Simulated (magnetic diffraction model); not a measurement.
# Which magnetic order? CeSc3Si3GeRh3

Space group P-6m2 (no. 187), a = 7.3990 Å, c = 3.8880 Å.

```
site  atom       x       y    z
  1a    Ce       0       0    0
  3k    Rh  0.3963  0.1981  1/2
  1e    Ge     2/3     1/3    0
  3j    Sc  0.0666  0.5333    0
  3k    Si  0.6044  0.8022  1/2
```

The compound is invented for this exercise: a known structure type with other elements, its cell scaled to their sizes and not relaxed.

Only Ce is taken to order (form factors of Ce3+); orders and moment sizes are assumed, and not adapted to the symmetry. Radiation: neutrons of λ = 1.909 Å, 8° to 75°; isotropic B of 0.17 Å² (Ce), 0.15 Å² (Rh), 0.19 Å² (Ge), 0.17 Å² (Sc) and 0.22 Å² (Si). Simulated constant-wavelength pattern: nuclear and magnetic terms add, the magnetic one as |2.695 fm × Σ f S⊥ exp(2πi Q·r) exp(−B s²)|², summed over all Q at one angle with the factor 1/(sin²θ cos θ). For collinear order S is the moment m, which repeats by lattice and centring translations R with the sign exp(−2πi k·R). Free-ion form factors, Sears's scattering lengths of 1992, no absorption; a label names one of the reflections at its angle. The strongest nuclear line in the range is 100, and lines under 0.2 are left out.

Above the ordering temperature:

```tsv
2θ (°)	index	I
17.13	(1 0 0)	27.9
28.42	(0 0 1)	7.4
33.38	(1 0 1)	11.6
34.67	(2 0 0)	13.0
41.73	(1 1 1)	8.0
45.42	(2 0 1)	100.0
46.42	(2 1 0)	29.1
53.09	(3 0 0)	20.8
55.33	(2 1 1)	82.7
58.81	(0 0 2)	32.9
61.31	(3 0 1)	17.4
61.74	(1 0 2)	5.3
62.13	(2 2 0)	36.2
69.70	(2 2 1)	5.6
70.10	(2 0 2)	8.0
72.39	(3 1 1)	4.6
73.15	(4 0 0)	3.0
```

Below it (cell unchanged):

```
2θ (°)      I
 17.13   29.8
 28.42    7.8
 29.90    0.7
 33.38   13.2
 34.67   13.4
 41.73    8.8
 45.42  100.6
 46.42   29.6
 53.09   20.9
 55.33   83.4
 58.81   33.0
 61.31   17.6
 61.74    5.7
 62.13   36.4
 64.97    0.2
 67.38    0.3
 69.70    5.8
 70.10    8.2
 72.39    5.0
 73.15    3.1
```

**Question.** Find the propagation vector, then choose among these models:
A. collinear moments along [100], 1.9 μB on Ce
B. collinear moments along [120], 1.9 μB on Ce
C. collinear moments along [001], 1.9 μB on Ce

No line moves, and magnetic intensity falls on nuclear lines such as the one at 17.13°; new lines at (1 1 2) have whole indices that obey the lattice centring, at places with no nuclear intensity to speak of, so the magnetic cell equals the chemical primitive cell: k = 0.

Magnetic intensity, observed (below minus above) and for each model:

| 2θ (°) | index | observed | A | B | C |
| --- | --- | --- | --- | --- | --- |
| 17.13 | (1 0 0) | 1.9 | 1.9 | 1.9 | 3.8 |
| 29.90 | (1 1 0) | 0.6 | 0.6 | 0.6 | 1.2 |
| 33.38 | (1 0 1) | 1.6 | 1.6 | 1.6 | 0.5 |
| 34.67 | (2 0 0) | 0.4 | 0.4 | 0.4 | 0.8 |
| 41.73 | (1 1 1) | 0.8 | 0.8 | 0.8 | 0.6 |
| 45.42 | (2 0 1) | 0.6 | 0.6 | 0.6 | 0.5 |
| 46.42 | (2 1 0) | 0.4 | 0.4 | 0.4 | 0.9 |
| 55.33 | (2 1 1) | 0.7 | 0.7 | 0.7 | 0.8 |

Models A and B match alike on every line, so these data can't choose among them (such ties are often domains of one structure): a powder sees only the angle between collinear moments and the unique axis of a uniaxial spin configuration, and no direction at all where the configuration is cubic.

The structure used: k = (0 0 0), collinear moments along [100], 1.9 μB on Ce.

[Logs are printed without paths, hosts, clocks, repeated set-up lines and the standing remarks that a program may print on its own settings, such as how far it seeks lower states.]
